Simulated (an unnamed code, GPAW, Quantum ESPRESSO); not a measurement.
# CaPb3S4 (Ca on 25 % of the Pb sites, one arrangement): spectral function in the small cell's zone, part 6 of 8

Wanted: the spectral function A(k,E) of CaPb3S4 (Ca on 25 % of the Pb sites, one arrangement) along the parent's path. Spin–orbit coupling is left out of the bands unless a step names it.

unnamed code, Quantum ESPRESSO 7.5 and GPAW 26.7.0; DFT, PBEsol, plane-wave PAW, default files, scalar-relativistic (the session's first sound run).

So far, gap on the k-mesh (eV): step 3 (unfolding onto the small cell, PBEsol) 0.516; step 4 (the same cell in Quantum ESPRESSO) 0.527.

The structure was built from a prototype and need not be the compound's stable phase.

## Step 7: The same cell in GPAW

This step: DFT, PBEsol, PAW datasets of GPAW, plane waves, scalar-relativistic (GPAW 26.7.0).

GPAW, with its own PAW datasets and plane waves, is a further check on the main run's cell.

File run.py:

```python
import json
import numpy as np
from ase import Atoms
from ase.parallel import paropen
from gpaw import GPAW, PW, FermiDirac, Mixer, MixerDif, setup_paths

setup_paths.insert(0, '.')
atoms = Atoms(['Pb', 'Pb', 'Pb', 'Pb', 'Pb', 'Ca', 'Ca', 'Pb', 'S', 'S', 'S', 'S', 'S', 'S', 'S', 'S'],
              cell=[[0.0, -5.870125, -5.870125], [5.870125, 5.870125, 0.0], [5.870125, 0.0, 5.870125]],
              scaled_positions=[[0.5, 0.0, 0.0], [0.5, 0.5, 0.0], [0.5, -0.0, 0.5], [0.5, 0.5, 0.5], [-0.0, -0.0, 0.0], [-0.0, 0.5, 0.0], [0.0, 0.0, 0.5], [0.0, 0.5, 0.5], [0.238967, 0.25, 0.25], [0.244071, 0.744071, 0.244071], [0.244071, 0.244071, 0.744071], [0.238967, 0.75, 0.75], [0.761033, 0.25, 0.25], [0.755929, 0.755929, 0.255929], [0.755929, 0.255929, 0.755929], [0.761033, 0.75, 0.75]],
              pbc=(True, True, True))
params = dict(mode=PW(420),
              xc='PBEsol',
              kpts={'size': (4, 4, 4), 'gamma': True},
              occupations=FermiDirac(0.02),
              nbands=-21,
              maxiter=200,
              txt='gs.txt')
atoms.calc = calc = GPAW(**params)
atoms.get_potential_energy()
ef = calc.get_fermi_level()
nk, ns = len(calc.get_ibz_k_points()), calc.get_number_of_spins()
out = dict(free=atoms.get_potential_energy(force_consistent=True), ef=ef, nel=calc.get_number_of_electrons(), cell=atoms.cell[:], frac=atoms.get_scaled_positions(wrap=False),
           eig=[[calc.get_eigenvalues(k, s) for k in range(nk)] for s in range(ns)], forces=atoms.get_forces(apply_constraint=False))
out['site_potential'] = calc.get_atomic_electrostatic_potentials()
dos = calc.dos(shift_fermi_level=False)
e = ef + np.arange(-30, 12, 0.05)
out['e'], out['dos'] = e - ef, dos.raw_dos(e, width=0.1)
kpts = [[0.0, 0.0, 0.0], [-0.1, 0.1, 0.0], [-0.2, 0.2, 0.0], [-0.3, 0.3, 0.0], ..., [0.0, 0.125, 0.125]]  # list cut here
bands = calc.fixed_density(kpts=kpts, symmetry='off', txt='bands.txt', convergence={'bands': -5})
out['band_e'] = [[bands.get_eigenvalues(k, s) for k in range(len(kpts))] for s in range(ns)]
bands.write('bands.gpw', mode='all')
with paropen('out.json', 'w') as f:
    json.dump(out, f, default=lambda a: a.tolist())
```

Run with:

```bash
gpaw-setup -f PBEsol Pb > setup.log
gpaw-setup -f PBEsol Ca > setup.log
gpaw-setup -f PBEsol S > setup.log
OMP_NUM_THREADS=1 mpirun -n 4 gpaw python run.py > run.log
```

What it wrote:

```text
__  _  _
 | _ |_)|_||  |
 |__||  | ||/\| - 26.7.0

units:  Angstrom and eV
cores:  4
OpenMP: True

Versions:

Paths:

Git-hashes:

OMP_NUM_THREADS: 1

Environment variables:
  GPAW_CPUPY:          False
  GPAW_DEBUG:          False
  GPAW_MPI_BACKEND:    cgpaw
  GPAW_MPI_OPTIONS:    None
  GPAW_NO_C_EXTENSION: False
  GPAW_NO_GPU_MPI:     False
  GPAW_TRACE:          False
  GPAW_USE_GPUS:       False

Input parameters:
  mode=PW(ecut=420.0),
  kpts=MonkhorstPack(size=(4, 4, 4), gamma=True),
  maxiter=200,
  nbands=-21,
  occupations=Occupations(name='fermi-dirac', width=0.02, fixmagmom=False),
  xc=XC(name='PBEsol')

Diagonalizing LCAO Hamiltonian
Converting LCAO to pw mode

                         Pb     S
                Ca     S

                  Ca     S

         Pb     S      Pb     S

              Pb     S

                Pb     S
       Pb     S

Atoms  # Å, Bohr magnetons
|    | symbol |        x |         y |         z |    initial magnetic moments |
|----|--------|----------|-----------|-----------|-----------------------------|
|  0 |     Pb | 0.000000 | -2.935062 | -2.935062 | ( 0.0000,  0.0000,  0.0000) |
|  1 |     Pb | 2.935062 |  0.000000 | -2.935062 | ( 0.0000,  0.0000,  0.0000) |
|  2 |     Pb | 2.935062 | -2.935062 |  0.000000 | ( 0.0000,  0.0000,  0.0000) |
|  3 |     Pb | 5.870125 |  0.000000 |  0.000000 | ( 0.0000,  0.0000,  0.0000) |
|  4 |     Pb | 0.000000 |  0.000000 |  0.000000 | ( 0.0000,  0.0000,  0.0000) |
|  5 |     Ca | 2.935062 |  2.935062 |  0.000000 | ( 0.0000,  0.0000,  0.0000) |
|  6 |     Ca | 2.935062 |  0.000000 |  2.935062 | ( 0.0000,  0.0000,  0.0000) |
|  7 |     Pb | 5.870125 |  2.935062 |  2.935062 | ( 0.0000,  0.0000,  0.0000) |
|  8 |      S | 2.935062 |  0.064765 |  0.064765 | ( 0.0000,  0.0000,  0.0000) |
|  9 |      S | 5.800517 |  2.935062 | -0.000000 | ( 0.0000,  0.0000,  0.0000) |
| 10 |      S | 5.800517 | -0.000000 |  2.935062 | ( 0.0000,  0.0000,  0.0000) |
| 11 |      S | 8.805187 |  2.999828 |  2.999828 | ( 0.0000,  0.0000,  0.0000) |
| 12 |      S | 2.935062 | -2.999828 | -2.999828 | ( 0.0000,  0.0000,  0.0000) |
| 13 |      S | 5.939733 |  0.000000 | -2.935062 | ( 0.0000,  0.0000,  0.0000) |
| 14 |      S | 5.939733 | -2.935062 |  0.000000 | ( 0.0000,  0.0000,  0.0000) |
| 15 |      S | 8.805187 | -0.064765 | -0.064765 | ( 0.0000,  0.0000,  0.0000) |

Unit cell  # Å
| periodic |        x |         y |         z |  lengths |     angles |
|----------|----------|-----------|-----------|----------|------------|
|      yes | 0.000000 | -5.870125 | -5.870125 | 8.301610 |  60.000000 |
|      yes | 5.870125 |  5.870125 |  0.000000 | 8.301610 | 120.000000 |
|      yes | 5.870125 |  0.000000 |  5.870125 | 8.301610 | 120.000000 |

Number of symmetries: 4
Symmetry operations  # r_c * U_cc + t_c -> r_c
|   | kind |            matrix            |
|---|------|------------------------------|
| 0 |  E   |  1, 0, 0,  0, 1, 0,  0, 0, 1 |
| 1 |  σ   |  1, 0, 0,  0, 0, 1,  0, 1, 0 |
| 2 |  C2  | -1, 0, 0,  0, 0,-1,  0,-1, 0 |
| 3 |  i   | -1, 0, 0,  0,-1, 0,  0, 0,-1 |

BZ-sampling:
  Number of BZ points: 64
  Number of IBZ points: 24

  Monkhorst-Pack size: [4, 4, 4]
  Monkhorst-Pack shift: [0.125, 0.125, 0.125]

K-points  # in reciprocal-cell coordinates
|     |                                coordinates |     weight |
|-----|--------------------------------------------|------------|
|   0 | (  0.00000000,   0.00000000,   0.00000000) | 0.01562500 |
|   1 | (  0.00000000,   0.25000000,  -0.25000000) | 0.03125000 |
|   2 | (  0.00000000,   0.25000000,   0.00000000) | 0.06250000 |
|   3 | (  0.00000000,   0.25000000,   0.25000000) | 0.03125000 |
|   4 | (  0.00000000,   0.50000000,   0.00000000) | 0.03125000 |
|   5 | (  0.00000000,   0.50000000,   0.25000000) | 0.06250000 |
|   6 | (  0.00000000,   0.50000000,   0.50000000) | 0.01562500 |
|   7 | (  0.25000000,  -0.25000000,  -0.25000000) | 0.03125000 |
|   8 | (  0.25000000,   0.00000000,  -0.25000000) | 0.06250000 |
|   9 | (  0.25000000,   0.00000000,   0.00000000) | 0.03125000 |
| ... |                                            |            |
|  23 | (  0.50000000,   0.50000000,   0.50000000) | 0.01562500 |

Plane wave coefficients: 7954
Cutoff: 420.0 eV

Spin-components: 1 (collinear spins)
Bands:           97
Projectors:      86
Spin-degeneracy: 2
Datatype:        complex128

  Storage: CPU
  Wave functions: 291_391_104 bytes (72_847_776 per core)
  Projectors: 123_165_312 bytes (30_791_328 per core)

Parallelization:
  kpt:    4
  domain: 1
  band:   1

Density:
  Valence electrons: 152.0
  Components: 1
  Grid points: [40 40 40]
  Charge: 0.0  # |e|

Potential:
  Grid points: [40 40 40]

species:
  Pb:
    name:    Lead
    Z:       82.0
    valence: 14
    core:    68
    charge:  0.0  # [|e|]
    compensation charges:
      type: gauss
      rc: 0.38  # [Å]
      lmax: 2
    cutoffs:
      filter: 2.36  # [Å]
      core: 2.43  # [Å]
    projectors
    | kind |    occ | energy [eV] | rcut [Å] |
    |------|--------|-------------|----------|
    |   6s |  2.000 |     -12.024 |    1.259 |
    |   6p |  2.000 |      -3.525 |    1.275 |
    |   5d | 10.000 |     -21.194 |    1.217 |
    |    s |        |      15.187 |    1.259 |
    |    p |        |      23.686 |    1.275 |
    |    d |        |       6.017 |    1.217 |

    Using partial waves for Pb as LCAO basis

  Ca:
    name:    Calcium
    Z:       20.0
    valence: 10
    core:    10
    charge:  0.0  # [|e|]
    compensation charges:
      type: gauss
      rc: 0.37  # [Å]
      lmax: 2
    cutoffs:
      filter: 2.10  # [Å]
      core: 1.17  # [Å]
    projectors
    | kind |    occ | energy [eV] | rcut [Å] |
    |------|--------|-------------|----------|
    |   3s |  2.000 |     -46.952 |    1.175 |
    |   4s |  2.000 |      -3.764 |    1.175 |
    |   3p |  6.000 |     -27.950 |    1.154 |
    |    p |        |      -0.738 |    1.154 |
    |    d |        |       0.000 |    0.937 |

    Using partial waves for Ca as LCAO basis

  S:
    name:    Sulfur
    Z:       16.0
    valence: 6
    core:    10
    charge:  0.0  # [|e|]
    compensation charges:
      type: gauss
      rc: 0.24  # [Å]
      lmax: 2
    cutoffs:
      filter: 1.77  # [Å]
      core: 1.66  # [Å]
    projectors
    | kind |    occ | energy [eV] | rcut [Å] |
    |------|--------|-------------|----------|
    |   3s |  2.000 |     -17.192 |    0.974 |
    |   3p |  4.000 |      -6.978 |    0.979 |
    |    s |        |      10.020 |    0.974 |
    |    p |        |      20.234 |    0.979 |
    |    d |        |       0.000 |    0.900 |

    Using partial waves for S as LCAO basis

Reference energy: -3526434.665360  # eV

eigensolver:
  PPCG
  Converge bands: occupied
  niter=2

density mixing:
  MSR1-Mixer
  Pratt-step length: 0.05
  Maximum mixing coefficient: 0.75
  Old densities: 10
  SVD Regularization: 0.005
  Good broyden scale: 1.0
  Trust region scale: 1.0
  Backstep threshold: 4.0
  History deletion threshold: 6.0
  Fourier metric: weight=20.0, sigma=0.015

occupation numbers:
  Fermi-Dirac:
    width: 0.0200  # eV

poisson solver:
  ecut: 3360.0  # eV

xc functional:
  name: PBEsol with 2 nearest neighbor stencil

convergence criteria:
- Maximum [total energy] change in last 3 cyles: 0.0005 eV / valence electron
- Maximum integral of absolute [dens]ity change: 0.0001 electrons / valence electron
- Maximum integral of absolute [eigenst]ate change: 4e-08 eV^2 / valence electron
maximum number of iterations: 200

SCF iterations
|iter     |      energy | eigst |  dens |
|---------|-------------|-------|-------|
|iter:   1|  -82.131267 | +0.24 |       |
|iter:   2|  -81.928279 | -0.60 | -1.16 |
|iter:   3|  -80.287620 | -0.51 | -1.21 |
|iter:   4|  -79.382760 | -1.18 | -1.57 |
|iter:   5|  -79.377569 | -2.07 | -1.87 |
|iter:   6|  -79.385583c| -3.13 | -2.18 |
|iter:   7|  -79.386072c| -3.82 | -3.03 |
|iter:   8|  -79.386192c| -4.59 | -3.36 |
|iter:   9|  -79.386204c| -5.38 | -3.77 |
|iter:  10|  -79.386206c| -6.15 | -4.41c|
|iter:  11|  -79.386207c| -6.81 | -4.79c|
|iter:  12|  -79.386207c| -7.39 | -5.13c|
|iter:  13|  -79.386207c| -7.75c| -5.67c|

Converged in 13 steps
Energy contributions relative to reference atoms: (reference = -3526434.665360)

Energy contributions:
  Kinetic:         119.346090
  Coulomb:        -119.506420
  Zero:             -0.910222
  External:          0.000000
  Xc:              -78.315656
  Entropy:          -0.000000
  Spinorbit:         0.000000
  ----------------------------
  Free energy:     -79.386207
  Extrapolated:    -79.386207

dipole moment: (-188.022000, -5.417812, -5.417812)  # |e|*Ang

Fermi level: 6.283
Eigenvalues  # (at kpt = [0.000, 0.000, 0.000])
| band index |      eig [eV] | occ [0-2] |
|------------|---------------|-----------|
|          0 |       -34.383 |     2.000 |
|        ... |               |           |
|         68 |         3.997 |     2.000 |
|         69 |         4.063 |     2.000 |
|         70 |         4.184 |     2.000 |
|         71 |         4.193 |     2.000 |
|         72 |         4.242 |     2.000 |
|         73 |         4.246 |     2.000 |
|         74 |         5.997 |     2.000 |
|         75 |         6.056 |     2.000 |
|         76 |         6.523 |     0.000 |
|         77 |         6.523 |     0.000 |
|         78 |         6.815 |     0.000 |
|         79 |         6.863 |     0.000 |
|         80 |         7.920 |     0.000 |
|         81 |         7.922 |     0.000 |
|         82 |         8.413 |     0.000 |
|         83 |         8.518 |     0.000 |
|        ... |               |           |
|         96 |        11.815 |     0.000 |

Gap: 0.466 eV
Transition (v -> c):
  (s=0, k=0, n=75, [0.00, 0.00, 0.00]) -> (s=0, k=0, n=76, [0.00, 0.00, 0.00])
No difference between direct/indirect transitions

Forces  # eV/Ang
|        x |        y |        z |
|----------|----------|----------|
|  0.00000 | -0.00000 | -0.00000 |  # Pb   0
|  0.00000 |  0.00000 | -0.00000 |  # Pb   1
|  0.00000 |  0.00000 |  0.00000 |  # Pb   2
|  0.00000 |  0.00000 |  0.00000 |  # Pb   3
|  0.00000 |  0.00000 |  0.00000 |  # Pb   4
|  0.00000 | -0.00000 |  0.00000 |  # Ca   5
|  0.00000 |  0.00000 |  0.00000 |  # Ca   6
|  0.00000 |  0.00000 |  0.00000 |  # Pb   7
| -0.00004 | -0.03294 | -0.03294 |  # S    8
|  0.03324 |  0.00004 |  0.00003 |  # S    9
|  0.03324 |  0.00003 |  0.00004 |  # S   10
| -0.00001 | -0.03293 | -0.03293 |  # S   11
|  0.00001 |  0.03293 |  0.03293 |  # S   12
| -0.03324 | -0.00003 | -0.00004 |  # S   13
| -0.03324 | -0.00004 | -0.00003 |  # S   14
|  0.00004 |  0.03294 |  0.03294 |  # S   15

  Init:     4.528  # ╸
  Forces:   1.540  #

Max RSS: 664.125  # MiB
```

Numbers from this step:

```
free energy       : -79.3862 eV
Fermi energy      : 6.283 eV
gap on the k-mesh : 0.4664 eV
```

A(k,E), total over k along the path and E. Zero: valence-band maximum.

Values in eV⁻¹, 12 rows by 16 columns, each cell a mean:
```
0.40 0.89 0.97 0.64 0.63 0.72 0.90 0.87 0.55 0.40 0.87 0.84 0.82 0.60 0.87 0.65
0.16 0.37 0.18 0.22 0.24 0.27 0.60 0.65 0.27 0.15 0.38 0.75 0.61 0.58 0.31 0.22
0.07 0.05 0.04 0.05 0.04 0.03 0.07 0.09 0.06 0.07 0.11 0.43 0.66 0.09 0.04 0.04
0.20 0.41 0.08 0.04 0.05 0.09 0.29 0.52 0.36 0.17 0.42 0.49 0.36 0.42 0.28 0.05
1.95 1.30 0.57 0.24 0.36 0.59 0.86 0.95 1.63 1.95 1.52 1.42 1.32 0.42 0.37 0.34
0.27 0.58 1.38 1.33 1.18 0.87 0.61 0.69 0.36 0.29 0.31 0.22 0.36 0.88 0.66 1.18
0.05 0.08 0.32 0.63 0.64 0.72 0.48 0.12 0.09 0.06 0.09 0.05 0.04 0.50 0.91 0.60
0.16 0.04 0.04 0.18 0.19 0.08 0.04 0.03 0.07 0.16 0.03 0.02 0.02 0.04 0.09 0.23
0.29 0.43 0.37 0.36 0.31 0.10 0.06 0.25 0.39 0.29 0.37 0.07 0.04 0.06 0.12 0.34
0.07 0.08 0.17 0.17 0.22 0.45 0.50 0.31 0.07 0.07 0.15 0.47 0.43 0.49 0.43 0.19
0.01 0.01 0.01 0.02 0.02 0.02 0.03 0.02 0.01 0.01 0.01 0.06 0.14 0.04 0.02 0.02
0.00 0.01 0.01 0.01 0.01 0.01 0.01 0.01 0.00 0.00 0.01 0.01 0.01 0.01 0.01 0.01
```
Columns: k along the path (Å⁻¹) from 0 to 4.80 (not evenly spaced); rows upwards: E (eV) from -11.5 to 3.65.

Peaks of A(k,E) at the labelled points: for each region the eleven nearest the zero at most, each over 6 % of that point's highest, and the highest may be left out; weight and spread sum the levels within three half widths or 0.3 eV, so near peaks share levels. Peaks of the spectral function, the first 40 of 53 rows:

```tsv
point	weight on	E (eV)	A (1/eV)	weight near the peak	rms spread of levels (eV)
Γ	total	-6.43	1.223	0.574	0
Γ	total	-2.05	5.81	3.15	0.092
Γ	total	2.81	0.531	0.419	0.188
X	total	-8.29	0.434	0.193	0
X	total	-7.15	1.084	0.499	0
X	total	-5.11	2.122	0.985	0.006
X	total	-3.55	1.477	1.463	0.17
X	total	-3.21	2.543	1.94	0.207
X	total	-2.47	0.542	0.209	0.127
X	total	2.53	1.461	1.008	0.126
X	total	3.19	0.478	0.268	0.176
U	total	-4.27	0.48	0.114	0
U	total	-3.43	1.006	0.502	0.098
U	total	-2.83	1.849	0.994	0.139
U	total	-2.51	0.95	1.31	0.287
U	total	-2.11	0.677	0.53	0.187
U	total	-1.49	0.542	0.217	0
U	total	1.97	0.443	0.171	0
U	total	2.45	0.572	0.405	0.173
U	total	2.79	0.637	0.544	0.253
U	total	3.37	0.775	0.726	0.204
U	total	3.59	0.926	0.588	0.131
K	total	-4.27	0.48	0.114	0
K	total	-3.43	1.006	0.502	0.098
K	total	-2.83	1.849	0.994	0.139
K	total	-2.51	0.95	1.31	0.287
K	total	-2.11	0.677	0.53	0.187
K	total	-1.49	0.542	0.217	0
K	total	1.97	0.443	0.171	0
K	total	2.45	0.572	0.405	0.173
K	total	2.79	0.637	0.544	0.253
K	total	3.37	0.775	0.726	0.204
K	total	3.59	0.926	0.588	0.131
L	total	-8.99	1.083	0.499	0
L	total	-8.21	0.674	0.297	0
L	total	-2.23	2.761	2.298	0.211
L	total	-1.85	2.408	1.995	0.195
L	total	0.01	1.209	0.488	0
L	total	0.47	1.337	0.961	0.17
L	total	0.79	1.261	0.961	0.17
```

Edge weights, by row:

```tsv
state (among the solved points)	E (eV)	k1	k2	k3	weight
valence top	0	0.5	0.5	0.5	0.488
valence top	0	0	0	0	0.019
conduction bottom	0.466	0	0	0.5	0.246
conduction bottom	0.466	0	0.5	0	0.246
conduction bottom	0.466	0.5	0.5	0.5	0.244
```

The DOS has structure finer than the step of the table below, so its rows give means over 1 eV, whole bins alone (the curve runs from -22.9 to 3.28 eV). Peaks (eV: height): -21.6: 60.8, -16.7: 200.

DOS against E, zero at the valence-band maximum; means over each step:

```tsv
E (eV)	DOS (states/eV/cell)
-22	9.95
-21	2.05
-20	0
-19	0
-18	0
-17	59.8
-16	0.191
-15	0
-14	0.0482
-13	4.73
-12	11.2
-11	0
-10	0
-9	1.17
-8	9.17
-7	1.63
-6	0.0233
-5	2.18
-4	9.38
-3	14.8
-2	14.2
-1	7.16
0	0.256
1	2.30
2	9.43
```

Levels are drawn here with a half width of 0.15 eV, so heights of A(k,E) don't compare between steps with other widths.

[end of part 6 of 8]

[Logs are printed without paths, hosts, clocks, repeated set-up lines and the standing remarks that a program may print on its own settings, such as how far it seeks lower states.]

[Hosts, paths, dates, database ids (printed as entryN), source tags and the programs' standing remarks are cut or masked in the printed files.]

[Maps of the electrostatic potential energy from the unnamed code leave out the sawtooth potential of an applied field or a dipole correction, so their vacuum need not be flat; work functions include it.]
